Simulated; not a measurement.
# Optical response of GaF (model structure)

Aim: the dielectric function of GaF (model structure), and the optical constants that follow from it. The structure is a model built here, which may or may not match a known phase. It was built so: All Cl replaced by F and In replaced by Ga in the Cmcm structure of InCl.

Method: DFT, PBE, plane-wave PAW, default files, scalar-relativistic, independent-particle optical response without local fields.

## (1) The starting structure

It takes space group Cmcm (No. 63, orthorhombic). Conventional cell: a = 3.289 Å, b = 9.287 Å, c = 3.371 Å, α = 90.00°, β = 90.00°, γ = 90.00°. Nearest to Ga lie 1 F at 2.14 Å. Nearest to F lie 1 Ga at 2.14 Å. All Cl replaced by F and In replaced by Ga in the Cmcm structure of InCl. Farther neighbours and most contacts between anions are not listed.

## (2) Relaxation

Spectra hang on bond lengths, so the cell is first brought to its minimum.

This step: DFT, PBE, plane-wave PAW, default files, scalar-relativistic, relaxation.

input.yaml

```yaml
crystal:
  lattice:
    - [1.64474334, -4.64330573, 0.0]
    - [1.64474334, 4.64330573, 0.0]
    - [0.0, 0.0, 3.37069957]
  atoms:
    - { symbol: Ga, position: [0.60969874, 0.39030126, 0.25] }
    - { symbol: Ga, position: [0.39030126, 0.60969874, 0.75] }
    - { symbol: F, position: [0.1595731, 0.8404269, 0.75] }
    - { symbol: F, position: [0.8404269, 0.1595731, 0.25] }
kpoints:
  mp_grid: { grid: [7, 7, 7] }
scf:
  occupations: { method: fermi_dirac, width: 0.05 }
hamiltonian:
  xc: pbe
  pseudopotentials: { kind: paw }
output:
  forces: true
  stress: true
relax:
  f_tol: 0.02
  max_steps: 50
  cell: {}
```

Run with:

```bash
$ dft run input.yaml --threads 2 --pin off --max-ram 5120MiB --backend cpu --events-out ev --progress --plain --runs-dir out
```

Numbers of over 12 decimals in the logs are rounded to 6 here.

Log:

```text
Engine: dft, x86_64-unknown-linux-gnu
Pseudopotentials: kind: paw
Pseudopotential: Ga, paw, valence charge 13, recommended cutoff 420 eV (normal), Ga.paw
Pseudopotential: F, paw, valence charge 7, recommended cutoff 420 eV (normal), F.paw
Functional definition: PBE
  parameter kappa = 0.804
  parameter beta = 0.066725
  exchange = pbe_x(kappa = kappa, mu = beta*pi^2/3)
  correlation = pbe_c(beta = beta)
Crystal: 4 atoms, lattice volume = 51.484 Å³
Basis set: ecut = 420 eV, 1013 PW (Γ), exchange–correlation on 72×72×48 points (8 copies of the dense FFT grid, shifted against one another)
Bands: 24, of which v1, the nominal top of the filled ones, is band 20 counted from 1 (19 counted from 0)
Symmetry: 8 space group operations
Space group: Cmcm (ITA 63), of the structure as read, at distance tolerance 3.7e-5 Å
k-points: 64 of 343
Non-local potential: Ga, projectors of the file, l = 0: 2, l = 1: 2, l = 2: 3, l = 3: 1
Non-local potential: F, projectors of the file, l = 0: 2, l = 1: 2, l = 2: 1
PAW form: soft (Blöchl's): semilocal exchange-correlation on the pseudo side does not see the compensation charge
PAW one-centre angular grid: Ga, 590 points (default); XC on 64 Gauss nodes
PAW one-centre angular grid: F, 110 points (default); XC on 64 Gauss nodes
Initial density: superposition of atomic densities (neutral atoms: chi_scale 0, normalization atom), corrected by the library's trained network
Initial wavefunctions: pseudopotential atomic-orbital guess
Functional: x = pbe(κ = 0.804, μ = 0.219515), c = pbe(β = 0.066725)
SCF iter   1: F=—  HF=-9182.374276 eV  |F-HF|=—  |Δ(HF+E_count)|=         —  Δρ=4.06e-3  dr2=6.21e-3  ethr=1.77e-3  ⟨swp⟩=4.8  Hψ=5835  notcnv=0
preconditioner: auto → none  [insulator: Δε(μ)=0.233 eV  Ē_g=16.206 eV  σ=0.050 eV  W_gap=0.53  n_scr=12 (ndim 8)  ℏωp=32.7 eV  f_vac=0.000  D(μ)=0.18/eV (n_scr^D=0)  ε∞_Penn≈5.1]
SCF iter   2: F=—  HF=-9182.373917 eV  |F-HF|=—  |Δ(HF+E_count)|=   3.58e-4  Δρ=1.64e-3  dr2=7.12e-4  ethr=1.55e-5  ⟨swp⟩=2.7  Hψ=3085  notcnv=0
SCF iter   3: F=—  HF=-9182.374210 eV  |F-HF|=—  |Δ(HF+E_count)|=   2.92e-4  Δρ=3.94e-4  dr2=5.42e-5  ethr=1.78e-6  ⟨swp⟩=2.0  Hψ=2673  notcnv=0
SCF iter   4: F=—  HF=-9182.374194 eV  |F-HF|=—  |Δ(HF+E_count)|=   1.62e-5  Δρ=1.74e-4  dr2=6.19e-6  ethr=1.36e-7  ⟨swp⟩=2.0  Hψ=2690  notcnv=0
SCF iter   5: F=—  HF=-9182.374195 eV  |F-HF|=—  |Δ(HF+E_count)|=   1.22e-6  Δρ=3.44e-5  dr2=2.89e-7  ethr=1.55e-8  ⟨swp⟩=2.0  Hψ=2689  notcnv=0
SCF iter   6: F=-9182.374195 eV  HF=-9182.374195 eV  |F-HF|=7.38e-9  |Δ(HF+E_count)|=   3.95e-7  Δρ=3.62e-6  dr2=1.39e-8  ethr=2.50e-10  ⟨swp⟩=4.3  Hψ=5549  notcnv=0
SCF 1 converged in 6 iterations: F = -9182.374195 eV  dr2 = 1.39e-8
  greatest PAW one-centre occupation: 0.996 electrons in one spin orbital (limit 2), on the Ga atom at site 1 (counted from 0), in its partial waves of l = 2
relax step   1: F+E_penalty+E_count = -9182.37419512 eV  Δ(F+E_penalty+E_count) = +0.000e0 eV  max|allowed force component| = 4.137e-1 eV/Å  Δτ_max = 0.0000 Å  P = +18.897 GPa  Ω = 51.484 Å³  (6 SCF iters, dr2 threshold 1.00e-7 eV, accepted)
Crystal: 4 atoms, lattice volume = 57.674 Å³
Basis set: ecut = 420 eV, 1143 PW (Γ), exchange–correlation on 72×72×48 points (8 copies of the dense FFT grid, shifted against one another)
Initial density: handed on by an earlier stage of this run
Initial wavefunctions: those handed on with the density
iter 1 solved again at ethr=6.46e-4 eV; its pass at ethr=3.10e-3 eV (dr2=2.58e-1 eV) is discarded
SCF iter   1: F=—  HF=-9182.982244 eV  |F-HF|=—  |Δ(HF+E_count)|=         —  Δρ=1.85e-2  dr2=2.59e-1  ethr=6.46e-4  ⟨swp⟩=1.0  Hψ=9407  notcnv=0
preconditioner: auto → none  [insulator: Δε(μ)=0.376 eV  Ē_g=15.602 eV  σ=0.050 eV  W_gap=0.94  n_scr=12 (ndim 8)  ℏωp=30.9 eV  f_vac=0.012  D(μ)=0.02/eV (n_scr^D=0)  ε∞_Penn≈4.9]
SCF iter   2: F=—  HF=-9182.924414 eV  |F-HF|=—  |Δ(HF+E_count)|=   5.78e-2  Δρ=1.89e-2  dr2=1.23e-1  ethr=6.46e-4  ⟨swp⟩=3.1  Hψ=3281  notcnv=0
SCF iter   3: F=—  HF=-9182.894240 eV  |F-HF|=—  |Δ(HF+E_count)|=   3.02e-2  Δρ=3.98e-3  dr2=7.08e-3  ethr=3.07e-4  ⟨swp⟩=2.0  Hψ=2704  notcnv=0
SCF iter   4: F=—  HF=-9182.891784 eV  |F-HF|=—  |Δ(HF+E_count)|=   2.46e-3  Δρ=1.10e-3  dr2=2.53e-4  ethr=1.77e-5  ⟨swp⟩=2.0  Hψ=2028  notcnv=0
SCF iter   5: F=—  HF=-9182.891778 eV  |F-HF|=—  |Δ(HF+E_count)|=   6.32e-6  Δρ=3.04e-4  dr2=1.57e-5  ethr=6.32e-7  ⟨swp⟩=2.8  Hψ=2684  notcnv=0
SCF iter   6: F=—  HF=-9182.891782 eV  |F-HF|=—  |Δ(HF+E_count)|=   4.06e-6  Δρ=6.91e-5  dr2=8.47e-7  ethr=3.94e-8  ⟨swp⟩=2.9  Hψ=2715  notcnv=0
SCF iter   7: F=-9182.891782 eV  HF=-9182.891782 eV  |F-HF|=2.11e-8  |Δ(HF+E_count)|=   4.83e-7  Δρ=1.11e-5  dr2=3.92e-8  ethr=1.00e-9  ⟨swp⟩=5.0  Hψ=6264  notcnv=0
SCF 2 converged in 7 iterations: F = -9182.891782 eV  dr2 = 3.92e-8
relax step   2: F+E_penalty+E_count = -9182.89178230 eV  Δ(F+E_penalty+E_count) = -5.176e-1 eV  max|allowed force component| = 2.583e-1 eV/Å  Δτ_max = 0.0734 Å  P = +6.863 GPa  Ω = 57.674 Å³  energy of the carried Pulay correction = -1.753e-2 eV  (7 SCF iters, dr2 threshold 4.00e-7 eV, accepted)
Crystal: 4 atoms, lattice volume = 62.399 Å³
Basis set: ecut = 420 eV, 1221 PW (Γ), exchange–correlation on 72×72×48 points (8 copies of the dense FFT grid, shifted against one another)
iter 1 solved again at ethr=4.64e-4 eV; its pass at ethr=3.10e-3 eV (dr2=1.86e-1 eV) is discarded
SCF iter   1: F=—  HF=-9183.092460 eV  |F-HF|=—  |Δ(HF+E_count)|=         —  Δρ=1.45e-2  dr2=1.87e-1  ethr=4.64e-4  ⟨swp⟩=1.5  Hψ=9234  notcnv=0
preconditioner: auto → none  [insulator: Δε(μ)=0.454 eV  Ē_g=15.370 eV  σ=0.050 eV  W_gap=0.98  n_scr=14 (ndim 8)  ℏωp=29.7 eV  f_vac=0.022  D(μ)=0.01/eV (n_scr^D=0)  ε∞_Penn≈4.7]
SCF iter   2: F=—  HF=-9183.057318 eV  |F-HF|=—  |Δ(HF+E_count)|=   3.51e-2  Δρ=1.48e-2  dr2=9.44e-2  ethr=4.64e-4  ⟨swp⟩=3.1  Hψ=3306  notcnv=0
SCF iter   3: F=—  HF=-9183.034859 eV  |F-HF|=—  |Δ(HF+E_count)|=   2.25e-2  Δρ=3.08e-3  dr2=3.84e-3  ethr=2.36e-4  ⟨swp⟩=2.1  Hψ=2702  notcnv=0
SCF iter   4: F=—  HF=-9183.033977 eV  |F-HF|=—  |Δ(HF+E_count)|=   8.82e-4  Δρ=1.15e-3  dr2=2.02e-4  ethr=9.61e-6  ⟨swp⟩=2.0  Hψ=2047  notcnv=0
SCF iter   5: F=—  HF=-9183.034248 eV  |F-HF|=—  |Δ(HF+E_count)|=   2.71e-4  Δρ=3.69e-4  dr2=1.72e-5  ethr=5.05e-7  ⟨swp⟩=2.0  Hψ=2791  notcnv=0
SCF iter   6: F=—  HF=-9183.034263 eV  |F-HF|=—  |Δ(HF+E_count)|=   1.51e-5  Δρ=7.75e-5  dr2=1.52e-6  ethr=4.29e-8  ⟨swp⟩=2.0  Hψ=2708  notcnv=0
SCF iter   7: F=-9183.034263 eV  HF=-9183.034263 eV  |F-HF|=9.64e-9  |Δ(HF+E_count)|=   5.67e-8  Δρ=1.37e-5  dr2=4.64e-8  ethr=1.00e-9  ⟨swp⟩=5.0  Hψ=6671  notcnv=0
[...]
relax step  19: F+E_penalty+E_count = -9183.34605005 eV  Δ(F+E_penalty+E_count) = +8.469e-4 eV  max|allowed force component| = 9.527e-4 eV/Å  Δτ_max = 0.0036 Å  P = +0.000 GPa  Ω = 77.893 Å³  energy of the carried Pulay correction = -1.336e-2 eV  (9 SCF iters, accepted)
relax step  20: F+E_penalty+E_count = -9183.36538784 eV  Δ(F+E_penalty+E_count) = -1.934e-2 eV  max|allowed force component| = 1.420e-3 eV/Å  Δτ_max = 0.0000 Å  P = +0.166 GPa  Ω = 77.893 Å³  stress off target by 5.44e-1 GPa  SCF on the basis re-selected at this cell (its energy is not comparable with the rows above)  (8 SCF iters)
relax step  21: F+E_penalty+E_count = -9183.36636652 eV  Δ(F+E_penalty+E_count) = -9.787e-4 eV  max|allowed force component| = 1.319e-2 eV/Å  Δτ_max = 0.0177 Å  P = +0.101 GPa  Ω = 79.254 Å³  energy of the carried Pulay correction = -3.036e-3 eV  (7 SCF iters, dr2 threshold 4.00e-7 eV, accepted)
relax step  22: F+E_penalty+E_count = -9183.36533335 eV  Δ(F+E_penalty+E_count) = +1.033e-3 eV  max|allowed force component| = 1.414e-2 eV/Å  Δτ_max = 0.0113 Å  P = -0.018 GPa  Ω = 80.006 Å³  energy of the carried Pulay correction = -4.906e-3 eV  (7 SCF iters, dr2 threshold 2.37e-7 eV, accepted)
relax step  23: F+E_penalty+E_count = -9183.36498946 eV  Δ(F+E_penalty+E_count) = +3.439e-4 eV  max|allowed force component| = 7.579e-4 eV/Å  Δτ_max = 0.0034 Å  P = -0.002 GPa  Ω = 80.164 Å³  energy of the carried Pulay correction = -5.333e-3 eV  (6 SCF iters, dr2 threshold 1.10e-8 eV, accepted)
relax step  24: F+E_penalty+E_count = -9183.37223336 eV  Δ(F+E_penalty+E_count) = -7.244e-3 eV  max|allowed force component| = 9.232e-4 eV/Å  Δτ_max = 0.0000 Å  P = +0.059 GPa  Ω = 80.164 Å³  stress off target by 2.44e-1 GPa  SCF on the basis re-selected at this cell (its energy is not comparable with the rows above)  (8 SCF iters)
relax step  25: F+E_penalty+E_count = -9183.37183432 eV  Δ(F+E_penalty+E_count) = +3.990e-4 eV  max|allowed force component| = 1.327e-3 eV/Å  Δτ_max = 0.0114 Å  P = +0.038 GPa  Ω = 80.970 Å³  energy of the carried Pulay correction = -1.661e-3 eV  (7 SCF iters, dr2 threshold 1.49e-7 eV, accepted)
relax step  26: F+E_penalty+E_count = -9183.37061335 eV  Δ(F+E_penalty+E_count) = +1.221e-3 eV  max|allowed force component| = 9.716e-3 eV/Å  Δτ_max = 0.0056 Å  P = -0.038 GPa  Ω = 81.567 Å³  energy of the carried Pulay correction = -3.019e-3 eV  (7 SCF iters, dr2 threshold 1.98e-8 eV, accepted)
relax step  27: F+E_penalty+E_count = -9183.37074216 eV  Δ(F+E_penalty+E_count) = -1.288e-4 eV  max|allowed force component| = 1.723e-3 eV/Å  Δτ_max = 0.0010 Å  P = +0.001 GPa  Ω = 81.518 Å³  energy of the carried Pulay correction = -2.903e-3 eV  (5 SCF iters, dr2 threshold 8.87e-9 eV, accepted)
relax step  28: F+E_penalty+E_count = -9183.37430699 eV  Δ(F+E_penalty+E_count) = -3.565e-3 eV  max|allowed force component| = 1.354e-3 eV/Å  Δτ_max = 0.0000 Å  P = +0.027 GPa  Ω = 81.518 Å³  stress off target by 1.17e-1 GPa  SCF on the basis re-selected at this cell (its energy is not comparable with the rows above)  (8 SCF iters)
relax step  29: F+E_penalty+E_count = -9183.37319028 eV  Δ(F+E_penalty+E_count) = +1.117e-3 eV  max|allowed force component| = 5.104e-3 eV/Å  Δτ_max = 0.0095 Å  P = +0.024 GPa  Ω = 82.250 Å³  energy of the carried Pulay correction = -1.498e-3 eV  (7 SCF iters, dr2 threshold 3.40e-8 eV, accepted)
relax step  30: F+E_penalty+E_count = -9183.37488669 eV  Δ(F+E_penalty+E_count) = -1.696e-3 eV  max|allowed force component| = 5.051e-3 eV/Å  Δτ_max = 0.0000 Å  P = +0.034 GPa  Ω = 82.250 Å³  stress off target by 9.40e-2 GPa  SCF on the basis re-selected at this cell (its energy is not comparable with the rows above)  (7 SCF iters)
relax step  31: F+E_penalty+E_count = -9183.37421150 eV  Δ(F+E_penalty+E_count) = +6.752e-4 eV  max|allowed force component| = 1.350e-3 eV/Å  Δτ_max = 0.0048 Å  P = -0.007 GPa  Ω = 82.642 Å³  energy of the carried Pulay correction = -7.632e-4 eV  (7 SCF iters, dr2 threshold 2.21e-8 eV, accepted)
iter 1 solved again at ethr=8.90e-8 eV; its pass at ethr=3.10e-3 eV (dr2=3.56e-5 eV) is discarded
SCF iter   1: F=—  HF=-9183.374456 eV  |F-HF|=—  |Δ(HF+E_count)|=         —  Δρ=1.34e-4  dr2=6.82e-7  ethr=8.90e-8  ⟨swp⟩=3.0  Hψ=9651  notcnv=0
preconditioner: auto → Resta (q_TF=auto, 2.418 Å⁻¹)  ε∞=3.9  [insulator: Δε(μ)=2.343 eV  Ē_g=15.084 eV  σ=0.050 eV  W_gap=1.00  n_scr=18 (ndim 8)  ℏωp=25.8 eV  f_vac=0.151  D(μ)=0.00/eV (n_scr^D=0)  ε∞_Penn≈3.9]
SCF iter   2: F=—  HF=-9183.374935 eV  |F-HF|=—  |Δ(HF+E_count)|=   4.78e-4  Δρ=6.72e-5  dr2=2.41e-7  ethr=1.70e-9  ⟨swp⟩=2.0  Hψ=2816  notcnv=0
SCF iter   3: F=—  HF=-9183.375062 eV  |F-HF|=—  |Δ(HF+E_count)|=   1.28e-4  Δρ=3.01e-5  dr2=2.98e-8  ethr=6.01e-10  ⟨swp⟩=2.0  Hψ=2046  notcnv=0
SCF iter   4: F=—  HF=-9183.375094 eV  |F-HF|=—  |Δ(HF+E_count)|=   3.12e-5  Δρ=1.03e-6  dr2=7.12e-10  ethr=7.46e-11  ⟨swp⟩=2.0  Hψ=2816  notcnv=0
SCF iter   5: F=—  HF=-9183.375094 eV  |F-HF|=—  |Δ(HF+E_count)|=   4.52e-9  Δρ=4.12e-7  dr2=1.25e-10  ethr=1.78e-12  ⟨swp⟩=2.0  Hψ=2688  notcnv=0
SCF iter   6: F=-9183.375094 eV  HF=-9183.375094 eV  |F-HF|=2.04e-10  |Δ(HF+E_count)|=  8.00e-10  Δρ=1.94e-7  dr2=3.86e-11  ethr=1.00e-12  ⟨swp⟩=4.2  Hψ=5517  notcnv=0
SCF 32 converged in 6 iterations: F = -9183.375094 eV  dr2 = 3.86e-11
relax step  32: F+E_penalty+E_count = -9183.37509357 eV  Δ(F+E_penalty+E_count) = -8.821e-4 eV  max|allowed force component| = 1.302e-3 eV/Å  Δτ_max = 0.0000 Å  P = +0.013 GPa  Ω = 82.642 Å³  stress off target by 3.85e-2 GPa  SCF on the basis re-selected at this cell (its energy is not comparable with the rows above)  (6 SCF iters)
basis re-selected at this cell: Δ(F+E_penalty+E_count) = -8.821e-4 eV, ΔP = +0.020 GPa vs the last step (what re-selecting the basis moved, of the pressure what is left beyond the Pulay correction that the steps carried, after the strain that the cell walked since its last selection, with what the two solves' SCF thresholds leave and, on support functions, any second-order correction that the steps lacked; it is no m [...]
SCF converged after 6 iterations
Free energy (F): -9183.375094 eV
Harris-Foulkes:  -9183.375094 eV  (|F-HF|=2.04e-10)
Internal energy: -9183.375094 eV  (E = F + TS)
E sigma→0 (E₀):  -9183.375094 eV
Fermi energy:    3.970709 eV
--- Per-component energies (eV) ---
  E_band       = -297.454352
  E_kinetic    = 636.618152
  E_local      = -6097.950235  (includes V_loc(G=0)·N_el)
  E_nonlocal   = 988.351267
  E_hartree    = 2713.428849
  E_xc         = -297.124369
  E_vxc        = -318.178100  (∫ρ·V_xc dr)
  E_paw        = -4365.872993  (= ΣΔE_a)
  E_vpaw       = -933.156518  (= ΣTr[D̂ρ^β])
  E_aug_tail   = 0.003669  (compensation charges beyond the density's cutoff)
  E_ewald      = -2760.829434
  E_smearing   = -0.000000  (= −TS)
  E_closure    = -0.000000  (closes the sum)
  Σ components = -9183.375094   (vs F -9183.375094, Δ=0.00e0)
--- Forces (eV/Å), atoms counted from 1 ---
  atom   1  Ga     0.00000000     0.00114269     0.00000000
  atom   2  Ga     0.00000000    -0.00114269     0.00000000
  atom   3  F      0.00000000     0.00130229     0.00000000
  atom   4  F      0.00000000    -0.00130229     0.00000000
  max |Σ_I F_I| component: 2.17e-19 eV/Å
--- Stress (GPa, compression-positive) ---
        0.011552       0.000000       0.000000
        0.000000       0.038547       0.000000
        0.000000       0.000000      -0.010820
  P = ⅓ Tr σ = 0.0131 GPa (0.131 kbar)
--- Relaxed structure (25 steps of the walk, 25 accepted, 7 SCFs on fresh bases) ---
  F+E_penalty+E_count = -9183.37509357 eV   max|allowed force component| = 1.302e-3 eV/Å   (the final SCF, on the basis selected at the relaxed cell)
  cell:  # Å, volume = 82.6423 Å³
    - [1.802181, -6.308698, 0.0]
    - [1.802181, 6.308698, 0.0]
    - [0.0, 0.0, 3.634411]
  atoms:
    - { symbol: Ga, position: [0.640316, 0.359684, 0.25] }
    - { symbol: Ga, position: [0.359684, 0.640316, 0.750000] }
    - { symbol: F, position: [0.196025, 0.803975, 0.750000] }
    - { symbol: F, position: [0.803975, 0.196025, 0.25] }
```

Wall time 33 s (2 threads of AMD EPYC 9R45, shared host); peak memory 0.48 GiB.

The steps of the relaxation (22 of 32):

```csv
step,energy less that of the first step (eV),largest force component (eV/Å),pressure (GPa),volume (Å³)
1,0.0000,0.4137,18.90,51.48
2,-0.5176,0.2583,6.86,57.67
4,-0.6789,0.1194,0.29,63.47
5,-0.6832,0.0621,-0.23,64.42
7,-0.6848,0.0021,-0.05,64.37
8,-0.6849,0.0008,0.00,64.31
10,-0.9084,0.1272,1.92,69.16
11,-0.9047,0.2093,-0.71,73.31
13,-0.9113,0.0166,-0.03,73.18
14,-0.9108,0.0033,0.00,73.31
16,-0.9759,0.0274,0.47,75.10
17,-0.9735,0.0650,-0.12,77.22
19,-0.9719,0.0010,0.00,77.89
20*,-0.9912,0.0014,0.17,77.89
22,-0.9911,0.0141,-0.02,80.01
23,-0.9908,0.0008,0.00,80.16
25,-0.9976,0.0013,0.04,80.97
26,-0.9964,0.0097,-0.04,81.57
28*,-1.0001,0.0014,0.03,81.52
29,-0.9990,0.0051,0.02,82.25
31,-1.0000,0.0014,-0.01,82.64
32*,-1.0009,0.0013,0.01,82.64
```

Relaxation steps marked * repeat the geometry before them on a plane-wave basis chosen anew for their cell, so energy and pressure can jump there. Other such steps can lie between the rows shown.

The run keeps the 8 symmetry operations that it works with, so distortions that break them were not tested.

```csv
cell as run,before,after,change
a (Å),4.926,6.561,+33.2 %
b (Å),4.926,6.561,+33.2 %
c (Å),3.371,3.634,+7.8 %
γ (°),140.99,148.11,+5.1 %
volume (Å³/atom),12.87,20.66,+60.5 %
```

The atoms that moved most (Å, as changes of fractional coordinates times the final cell):

```csv
atom,dx,dy,dz,length
F4,0.000,0.460,0.000,0.460
F3,0.000,-0.460,0.000,0.460
Ga2,0.000,0.386,0.000,0.386
Ga1,0.000,-0.386,0.000,0.386
```

The relaxed structure:

```xyz
4
Lattice="1.8022 -6.3087 0.0000 1.8022 6.3087 0.0000 0.0000 0.0000 3.6344" Properties=species:S:1:pos:R:3 pbc="T T T"
Ga    1.8022   -1.7704    0.9086
Ga    1.8022    1.7704    2.7258
F     1.8022    3.8354    2.7258
F     1.8022   -3.8354    0.9086
```

The relaxation ends with a largest force component of 0.0013 eV/Å and a pressure of 0.01 GPa.

[end of part 1 of 3]

[Logs are printed without paths, hosts, clocks, repeated set-up lines and the standing remarks that a program may print on its own settings, such as how far it seeks lower states.]

[Hosts, paths, dates, database ids (printed as entryN), source tags and the programs' standing remarks are cut or masked in the printed files.]
